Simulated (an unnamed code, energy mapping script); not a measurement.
# Spin model of VN in the zinc-blende structure from collinear orders

How strongly do the moments of VN in the zinc-blende structure couple under PBE+U with a computed U? The plan is to run several orders and fit a Heisenberg model.

Main program and level: unnamed code; PBE with U on V d by linear response, ortho-atomic projectors; plane waves, U on orthogonalised atomic orbitals unless named otherwise, collinear spin, no spin–orbit coupling.

Most raw output is cut from this account.

## (1) Starting point

Symmetry: F-43m, No. 216, cubic system. The conventional cell has a = 4.593 Å, b = 4.593 Å, c = 4.593 Å, α = 90.00°, β = 90.00°, γ = 90.00°. Nearest to V lie 4 N at 1.99 Å. Nearest to N lie 4 V at 1.99 Å. zincblende prototype, lattice guessed from radii. Farther neighbours and most contacts between anions are not listed.

This cell was built for the study (zincblende prototype, lattice guessed from radii), not taken from an experiment; the compound need not form in this structure.

The cell was relaxed beforehand in the unnamed code under PBE with U = 3.2 eV on V d, ortho-atomic projectors, from parallel moments.

With a computed U no number in the result is fitted to experiment, though U carries the errors of its own one-shot run.

## (2) Computing U

A small shift of the shell's potential moves charge, once with all else frozen (χ₀) and once with the crystal screening it (χ); U is the difference of their inverses, taken as matrices. The response is summed over a mesh of wavevectors, so that a shifted site feels less of its own images.

input.yaml

```yaml
crystal:
  lattice:
    - [0.0, -2.296510482, -2.296510482]
    - [-2.296510482, 0.0, -2.296510482]
    - [2.296510482, 2.296510482, -4.593020964]
  atoms:
    - { symbol: V, position: [0.5, 0.5, 0.5], spin: 2.0 }
    - { symbol: V, position: [0.0, 0.0, 0.0], spin: -2.0 }
    - { symbol: "N", position: [0.125, 0.125, 0.625] }
    - { symbol: "N", position: [0.625, 0.625, 0.125] }
magnetization:
  spin_polarized: true
kpoints:
  mp_grid: { grid: [8, 8, 8] }
hamiltonian:
  xc: pbe
  hubbard:
    sites: [{ species: V, l: d, u_eff: linear-response }]
    projectors: ortho-atomic
    lr: { qmesh: [2, 2, 2], qmesh_shift: [0.5, 0.5, 0.5] }
scf:
  occupations: { method: fermi_dirac, width: 0.05 }
output:
  eigenvalues: true
```

The run is started by

```bash
dft run input.yaml --threads 4 --pin off --max-ram 8192MiB --backend cpu --events-out ev --progress --plain --runs-dir out
```

Elapsed: 2.8 min, on 4 threads of Arm Neoverse V2, shared host; peak memory 2 GiB; 11 min of CPU time.

The response of each shell:

```
site  electrons  χ₀ (1/eV)  χ (1/eV)  U (eV)
  V1      3.668     -2.048   -0.1628    5.66
  V2      3.668     -2.048   -0.1628    5.66
```

For V1 the on-site elements alone give 1/χ₀ − 1/χ = 5.65 eV, the inverses of the full matrices 5.66 eV, and the program reports 5.66 eV. The state, moments and gap printed next belong to the closing SCF at this U.

The mean over each element's sites is typed into the runs below, where the first set of runs used U = 3.2 eV on V d, ortho-atomic projectors.

## (3) One set of occupation matrices for all orders

A corrected shell can settle in several orbital fillings. One parallel run, with an occupation width a fifth wider than the orders use, therefore is to supply the occupation matrices. All orders start from them.

input.yaml

```yaml
crystal:
  lattice:
    - [0.0, 2.296510482, 2.296510482]
    - [2.296510482, 0.0, 2.296510482]
    - [2.296510482, 2.296510482, 0.0]
  atoms:
    - { symbol: V, position: [0.0, 0.0, 0.0], spin: 2.0 }
    - { symbol: "N", position: [0.25, 0.25, 0.25] }
magnetization:
  spin_polarized: true
kpoints:
  mp_grid: { grid: [10, 10, 10] }
hamiltonian:
  xc: pbe
  hubbard:
    sites: [{ species: V, l: d, u_eff: 5.66 }]
    projectors: ortho-atomic
scf:
  occupations: { method: fermi_dirac, width: 0.06 }
output:
  eigenvalues: true
```

Wall time 2.8 s (4 threads); peak memory 0.47 GiB; 9.1 s of CPU time.

This step gave:

* final state: ferromagnetic
* electrons in the corrected shells: 3.455 e
* largest moment: 1.678 μB

## (4) Order 1: parallel, cell A of 4 atoms

The parallel order is the zero of energy for this cell and mesh.

input.yaml

```yaml
crystal:
  lattice:
    - [0.0, -2.296510482, -2.296510482]
    - [-2.296510482, 0.0, -2.296510482]
    - [2.296510482, 2.296510482, -4.593020964]
  atoms:
    - { symbol: V, position: [0.5, 0.5, 0.5], spin: 2.0 }
    - { symbol: V, position: [0.0, 0.0, 0.0], spin: 2.0 }
    - { symbol: "N", position: [0.125, 0.125, 0.625] }
    - { symbol: "N", position: [0.625, 0.625, 0.125] }
magnetization:
  spin_polarized: true
kpoints:
  mp_grid: { grid: [9, 9, 9] }
hamiltonian:
  xc: pbe
  hubbard:
    sites:
      - { species: V, l: d, u_eff: 5.66 }
      - { site: 0, l: d, u_eff: 5.66, starting_ns: [{ spin: up, occupation_matrix: v1_major }, { spin: down, occupation_matrix: v1_minor }] }
      - { site: 1, l: d, u_eff: 5.66, starting_ns: [{ spin: up, occupation_matrix: v1_major }, { spin: down, occupation_matrix: v1_minor }] }
    projectors: ortho-atomic
    occupation_matrices:
      v1_major:
        matrix:
          - [0.952, 0.0, 0.0, 0.0, 0.0]
          - [0.0, 0.325, 0.0, 0.0, 0.0]
          - [0.0, 0.0, 0.325, 0.0, 0.0]
          - [0.0, 0.0, 0.0, 0.952, 0.0]
          - [0.0, 0.0, 0.0, 0.0, 0.325]
      v1_minor:
        matrix:
          - [0.062, 0.0, 0.0, 0.0, 0.0]
          - [0.0, 0.152, 0.0, 0.0, 0.0]
          - [0.0, 0.0, 0.152, 0.0, 0.0]
          - [0.0, 0.0, 0.0, 0.062, 0.0]
          - [0.0, 0.0, 0.0, 0.0, 0.152]
scf:
  occupations: { method: fermi_dirac, width: 0.05 }
output:
  eigenvalues: true
```

The job ended after 6.7 s (4 threads; peak memory 0.51 GiB).

Spin moment in the sphere by atom:

| atom | spin moment in the sphere (μB) |
| --- | --- |
| V1 | 1.68 |
| V2 | 1.68 |
| N3 | -0.23 |
| N4 | -0.23 |

The run ends ferromagnetic.

## (5) Compensated +− start in cell A (4 atoms)

This order reverses 6 of the 12 neighbours at 3.25 Å, 6 of the 6 neighbours at 4.59 Å and 12 of the 24 neighbours at 5.62 Å, counted for an average magnetic atom.

input.yaml: that of step 4 with these lines changed.

```diff
@@ -7,3 +7,3 @@
     - { symbol: V, position: [0.5, 0.5, 0.5], spin: 2.0 }
-    - { symbol: V, position: [0.0, 0.0, 0.0], spin: 2.0 }
+    - { symbol: V, position: [0.0, 0.0, 0.0], spin: -2.0 }
     - { symbol: "N", position: [0.125, 0.125, 0.625] }
@@ -20,3 +20,3 @@
       - { site: 0, l: d, u_eff: 5.66, starting_ns: [{ spin: up, occupation_matrix: v1_major }, { spin: down, occupation_matrix: v1_minor }] }
-      - { site: 1, l: d, u_eff: 5.66, starting_ns: [{ spin: up, occupation_matrix: v1_major }, { spin: down, occupation_matrix: v1_minor }] }
+      - { site: 1, l: d, u_eff: 5.66, starting_ns: [{ spin: up, occupation_matrix: v1_minor }, { spin: down, occupation_matrix: v1_major }] }
     projectors: ortho-atomic
```

Wall time 4.5 s (4 threads); peak memory 0.49 GiB.

Spin moment in the sphere by atom:

```
atom  spin moment in the sphere (μB)
  V1                            1.54
  V2                           -1.54
  N3                           -0.07
  N4                            0.07
```

The run ends antiferromagnetic, 113.37 meV a magnetic atom above the parallel order of its cell.

## (6) Run 3 (parallel; cell B, 4 atoms)

A new cell needs its own zero of energy.

This run holds the same structure in another cell (c 5.625 → 4.593 Å, α 73.2 → 90.0°, β 73.2 → 90.0°, γ 60.0 → 90.0°).

input.yaml

```yaml
crystal:
  lattice:
    - [0.0, -2.296510482, -2.296510482]
    - [0.0, 2.296510482, -2.296510482]
    - [4.593020964, 0.0, 0.0]
  atoms:
    - { symbol: V, position: [0.5, 0.5, 0.5], spin: 2.0 }
    - { symbol: V, position: [0.0, 0.0, 0.0], spin: 2.0 }
    - { symbol: "N", position: [0.0, 0.5, 0.75] }
    - { symbol: "N", position: [0.5, 0.0, 0.25] }
magnetization:
  spin_polarized: true
kpoints:
  mp_grid: { grid: [8, 8, 6] }
hamiltonian:
  xc: pbe
  hubbard:
    sites:
      - { species: V, l: d, u_eff: 5.66 }
      - { site: 0, l: d, u_eff: 5.66, starting_ns: [{ spin: up, occupation_matrix: v1_major }, { spin: down, occupation_matrix: v1_minor }] }
      - { site: 1, l: d, u_eff: 5.66, starting_ns: [{ spin: up, occupation_matrix: v1_major }, { spin: down, occupation_matrix: v1_minor }] }
    projectors: ortho-atomic
    occupation_matrices:
      v1_major:
        matrix:
          - [0.952, 0.0, 0.0, 0.0, 0.0]
          - [0.0, 0.325, 0.0, 0.0, 0.0]
          - [0.0, 0.0, 0.325, 0.0, 0.0]
          - [0.0, 0.0, 0.0, 0.952, 0.0]
          - [0.0, 0.0, 0.0, 0.0, 0.325]
      v1_minor:
        matrix:
          - [0.062, 0.0, 0.0, 0.0, 0.0]
          - [0.0, 0.152, 0.0, 0.0, 0.0]
          - [0.0, 0.0, 0.152, 0.0, 0.0]
          - [0.0, 0.0, 0.0, 0.062, 0.0]
          - [0.0, 0.0, 0.0, 0.0, 0.152]
scf:
  occupations: { method: fermi_dirac, width: 0.05 }
output:
  eigenvalues: true
```

Run time: 5 s. Hardware: 4 threads; peak memory 0.45 GiB; 19 s of CPU time.

The run ends ferromagnetic. For each magnetic atom its energy differs from the parallel run of the first cell by 1.34 meV, an error that one common reference would have brought in.

## (7) Compensated +− start in cell B (4 atoms)

This order reverses 8 of the 12 neighbours at 3.25 Å, 0 of the 6 neighbours at 4.59 Å and 16 of the 24 neighbours at 5.62 Å, counted for an average magnetic atom.

input.yaml: that of step 6 with these lines changed.

```diff
@@ -7,3 +7,3 @@
     - { symbol: V, position: [0.5, 0.5, 0.5], spin: 2.0 }
-    - { symbol: V, position: [0.0, 0.0, 0.0], spin: 2.0 }
+    - { symbol: V, position: [0.0, 0.0, 0.0], spin: -2.0 }
     - { symbol: "N", position: [0.0, 0.5, 0.75] }
@@ -20,3 +20,3 @@
       - { site: 0, l: d, u_eff: 5.66, starting_ns: [{ spin: up, occupation_matrix: v1_major }, { spin: down, occupation_matrix: v1_minor }] }
-      - { site: 1, l: d, u_eff: 5.66, starting_ns: [{ spin: up, occupation_matrix: v1_major }, { spin: down, occupation_matrix: v1_minor }] }
+      - { site: 1, l: d, u_eff: 5.66, starting_ns: [{ spin: up, occupation_matrix: v1_minor }, { spin: down, occupation_matrix: v1_major }] }
     projectors: ortho-atomic
```

Wall time 3.3 s (4 threads); peak memory 0.44 GiB; 13 s of CPU time.

The run ends antiferromagnetic, 149.15 meV a magnetic atom above the parallel order of its cell.

## (8) Run 5 (parallel; cell C, 6 atoms)

The parallel order again, as the reference for this cell.

input.yaml

```yaml
crystal:
  lattice:
    - [0.0, 2.296510482, 2.296510482]
    - [0.0, 2.296510482, -2.296510482]
    - [-6.889531446, -2.296510482, 0.0]
  atoms:
    - { symbol: V, position: [0.0, 0.0, 0.0], spin: 2.0 }
    - { symbol: V, position: [0.333333333, 0.333333333, 0.666666667], spin: 2.0 }
    - { symbol: V, position: [0.666666667, 0.666666667, 0.333333333], spin: 2.0 }
    - { symbol: "N", position: [0.416666667, 0.916666667, 0.833333333] }
    - { symbol: "N", position: [0.75, 0.25, 0.5] }
    - { symbol: "N", position: [0.083333333, 0.583333333, 0.166666667] }
magnetization:
  spin_polarized: true
kpoints:
  mp_grid: { grid: [8, 8, 8] }
hamiltonian:
  xc: pbe
  hubbard:
    sites:
      - { species: V, l: d, u_eff: 5.66 }
      - { site: 0, l: d, u_eff: 5.66, starting_ns: [{ spin: up, occupation_matrix: v1_major }, { spin: down, occupation_matrix: v1_minor }] }
      - { site: 1, l: d, u_eff: 5.66, starting_ns: [{ spin: up, occupation_matrix: v1_major }, { spin: down, occupation_matrix: v1_minor }] }
      - { site: 2, l: d, u_eff: 5.66, starting_ns: [{ spin: up, occupation_matrix: v1_major }, { spin: down, occupation_matrix: v1_minor }] }
    projectors: ortho-atomic
    occupation_matrices:
      v1_major:
        matrix:
          - [0.952, 0.0, 0.0, 0.0, 0.0]
          - [0.0, 0.325, 0.0, 0.0, 0.0]
          - [0.0, 0.0, 0.325, 0.0, 0.0]
          - [0.0, 0.0, 0.0, 0.952, 0.0]
          - [0.0, 0.0, 0.0, 0.0, 0.325]
      v1_minor:
        matrix:
          - [0.062, 0.0, 0.0, 0.0, 0.0]
          - [0.0, 0.152, 0.0, 0.0, 0.0]
          - [0.0, 0.0, 0.152, 0.0, 0.0]
          - [0.0, 0.0, 0.0, 0.062, 0.0]
          - [0.0, 0.0, 0.0, 0.0, 0.152]
scf:
  occupations: { method: fermi_dirac, width: 0.05 }
output:
  eigenvalues: true
```

Run time: 8.6 s. Hardware: 4 threads; peak memory 0.53 GiB; 33 s of CPU time.

The run ends ferromagnetic. For each magnetic atom its energy differs from the parallel run of the first cell by 0.77 meV, an error that one common reference would have brought in.

## (9) Order 6: uncompensated ++−, cell C of 6 atoms

This order reverses 5.33 of the 12 neighbours at 3.25 Å, 1.33 of the 6 neighbours at 4.59 Å and 16 of the 24 neighbours at 5.62 Å, counted for an average magnetic atom.

input.yaml: that of step 8 with these lines changed.

```diff
@@ -8,3 +8,3 @@
     - { symbol: V, position: [0.333333333, 0.333333333, 0.666666667], spin: 2.0 }
-    - { symbol: V, position: [0.666666667, 0.666666667, 0.333333333], spin: 2.0 }
+    - { symbol: V, position: [0.666666667, 0.666666667, 0.333333333], spin: -2.0 }
     - { symbol: "N", position: [0.416666667, 0.916666667, 0.833333333] }
@@ -23,3 +23,3 @@
       - { site: 1, l: d, u_eff: 5.66, starting_ns: [{ spin: up, occupation_matrix: v1_major }, { spin: down, occupation_matrix: v1_minor }] }
-      - { site: 2, l: d, u_eff: 5.66, starting_ns: [{ spin: up, occupation_matrix: v1_major }, { spin: down, occupation_matrix: v1_minor }] }
+      - { site: 2, l: d, u_eff: 5.66, starting_ns: [{ spin: up, occupation_matrix: v1_minor }, { spin: down, occupation_matrix: v1_major }] }
     projectors: ortho-atomic
```

It took 12 s on 4 threads; peak memory 0.55 GiB; 46 s of CPU time.

The run ends ferrimagnetic, 106.43 meV a magnetic atom above the parallel order of its cell.

## (10) Run 7 (parallel; cell D, 6 atoms)

This run holds the same structure in another cell (b 3.248 → 4.593 Å, c 7.262 → 5.625 Å, α 102.9 → 114.1°, β 102.9 → 106.8°).

input.yaml

```yaml
crystal:
  lattice:
    - [0.0, -2.296510482, -2.296510482]
    - [-4.593020964, 0.0, 0.0]
    - [2.296510482, 4.593020964, -2.296510482]
  atoms:
    - { symbol: V, position: [0.666666667, 0.666666667, 0.333333333], spin: 2.0 }
    - { symbol: V, position: [0.333333333, 0.333333333, 0.666666667], spin: 2.0 }
    - { symbol: V, position: [0.0, 0.0, 0.0], spin: 2.0 }
    - { symbol: "N", position: [0.166666667, 0.416666667, 0.333333333] }
    - { symbol: "N", position: [0.833333333, 0.083333333, 0.666666667] }
    - { symbol: "N", position: [0.5, 0.75, 0.0] }
magnetization:
  spin_polarized: true
kpoints:
  mp_grid: { grid: [8, 8, 8] }
hamiltonian:
  xc: pbe
  hubbard:
    sites:
      - { species: V, l: d, u_eff: 5.66 }
      - { site: 0, l: d, u_eff: 5.66, starting_ns: [{ spin: up, occupation_matrix: v1_major }, { spin: down, occupation_matrix: v1_minor }] }
      - { site: 1, l: d, u_eff: 5.66, starting_ns: [{ spin: up, occupation_matrix: v1_major }, { spin: down, occupation_matrix: v1_minor }] }
      - { site: 2, l: d, u_eff: 5.66, starting_ns: [{ spin: up, occupation_matrix: v1_major }, { spin: down, occupation_matrix: v1_minor }] }
    projectors: ortho-atomic
    occupation_matrices:
      v1_major:
        matrix:
          - [0.952, 0.0, 0.0, 0.0, 0.0]
          - [0.0, 0.325, 0.0, 0.0, 0.0]
          - [0.0, 0.0, 0.325, 0.0, 0.0]
          - [0.0, 0.0, 0.0, 0.952, 0.0]
          - [0.0, 0.0, 0.0, 0.0, 0.325]
      v1_minor:
        matrix:
          - [0.062, 0.0, 0.0, 0.0, 0.0]
          - [0.0, 0.152, 0.0, 0.0, 0.0]
          - [0.0, 0.0, 0.152, 0.0, 0.0]
          - [0.0, 0.0, 0.0, 0.062, 0.0]
          - [0.0, 0.0, 0.0, 0.0, 0.152]
scf:
  occupations: { method: fermi_dirac, width: 0.05 }
output:
  eigenvalues: true
```

Run time: 16 s. Hardware: 4 threads; peak memory 0.67 GiB.

The run ends ferromagnetic. For each magnetic atom its energy differs from the parallel run of the first cell by 0.36 meV, an error that one common reference would have brought in.

## (11) Order 8: uncompensated ++−, cell D of 6 atoms

This order reverses 6.67 of the 12 neighbours at 3.25 Å, 2.67 of the 6 neighbours at 4.59 Å and 8 of the 24 neighbours at 5.62 Å, counted for an average magnetic atom.

input.yaml: that of step 10 with these lines changed.

```diff
@@ -8,3 +8,3 @@
     - { symbol: V, position: [0.333333333, 0.333333333, 0.666666667], spin: 2.0 }
-    - { symbol: V, position: [0.0, 0.0, 0.0], spin: 2.0 }
+    - { symbol: V, position: [0.0, 0.0, 0.0], spin: -2.0 }
     - { symbol: "N", position: [0.166666667, 0.416666667, 0.333333333] }
@@ -23,3 +23,3 @@
       - { site: 1, l: d, u_eff: 5.66, starting_ns: [{ spin: up, occupation_matrix: v1_major }, { spin: down, occupation_matrix: v1_minor }] }
-      - { site: 2, l: d, u_eff: 5.66, starting_ns: [{ spin: up, occupation_matrix: v1_major }, { spin: down, occupation_matrix: v1_minor }] }
+      - { site: 2, l: d, u_eff: 5.66, starting_ns: [{ spin: up, occupation_matrix: v1_minor }, { spin: down, occupation_matrix: v1_major }] }
     projectors: ortho-atomic
```

It took 25 s on 4 threads; peak memory 0.69 GiB; 99 s of CPU time.

The run ends ferrimagnetic, 124.90 meV a magnetic atom above the parallel order of its cell.

## (12) Order 9: parallel, cell E of 6 atoms

This run holds the same structure in another cell (b 4.593 → 3.248 Å, c 5.625 → 7.955 Å, α 114.1 → 90.0°, β 106.8 → 90.0°, γ 90.0 → 120.0°).

input.yaml

```yaml
crystal:
  lattice:
    - [0.0, 2.296510482, 2.296510482]
    - [-2.296510482, 0.0, -2.296510482]
    - [-4.593020964, -4.593020964, 4.593020964]
  atoms:
    - { symbol: V, position: [0.0, 0.0, 0.0], spin: 2.0 }
    - { symbol: V, position: [0.333333333, 0.666666667, 0.666666667], spin: 2.0 }
    - { symbol: V, position: [0.666666667, 0.333333333, 0.333333333], spin: 2.0 }
    - { symbol: "N", position: [0.333333333, 0.666666667, 0.916666667] }
    - { symbol: "N", position: [0.666666667, 0.333333333, 0.583333333] }
    - { symbol: "N", position: [0.0, 0.0, 0.25] }
magnetization:
  spin_polarized: true
kpoints:
  mp_grid: { grid: [9, 9, 4] }
hamiltonian:
  xc: pbe
  hubbard:
    sites:
      - { species: V, l: d, u_eff: 5.66 }
      - { site: 0, l: d, u_eff: 5.66, starting_ns: [{ spin: up, occupation_matrix: v1_major }, { spin: down, occupation_matrix: v1_minor }] }
      - { site: 1, l: d, u_eff: 5.66, starting_ns: [{ spin: up, occupation_matrix: v1_major }, { spin: down, occupation_matrix: v1_minor }] }
      - { site: 2, l: d, u_eff: 5.66, starting_ns: [{ spin: up, occupation_matrix: v1_major }, { spin: down, occupation_matrix: v1_minor }] }
    projectors: ortho-atomic
    occupation_matrices:
      v1_major:
        matrix:
          - [0.952, 0.0, 0.0, 0.0, 0.0]
          - [0.0, 0.325, 0.0, 0.0, 0.0]
          - [0.0, 0.0, 0.325, 0.0, 0.0]
          - [0.0, 0.0, 0.0, 0.952, 0.0]
          - [0.0, 0.0, 0.0, 0.0, 0.325]
      v1_minor:
        matrix:
          - [0.062, 0.0, 0.0, 0.0, 0.0]
          - [0.0, 0.152, 0.0, 0.0, 0.0]
          - [0.0, 0.0, 0.152, 0.0, 0.0]
          - [0.0, 0.0, 0.0, 0.062, 0.0]
          - [0.0, 0.0, 0.0, 0.0, 0.152]
scf:
  occupations: { method: fermi_dirac, width: 0.05 }
output:
  eigenvalues: true
```

Wall time 6.7 s (4 threads); peak memory 0.47 GiB.

The run ends ferromagnetic. For each magnetic atom its energy differs from the parallel run of the first cell by 0.18 meV, an error that one common reference would have brought in.

(Part 1 of 2 ends here.)

[Logs and program files are shortened in this print: banners, set-up blocks, solver, clock and traceback lines can be left out without a mark of their own.]

[Logs are printed without paths, hosts, clocks, repeated set-up lines and the standing remarks that a program may print on its own settings, such as how far it seeks lower states.]

[Hosts, paths, dates, database ids (printed as entryN), source tags and the programs' standing remarks are cut or masked in the printed files.]

[Where a cell is said to come from a database of computed structures, the database is the Materials Project.]
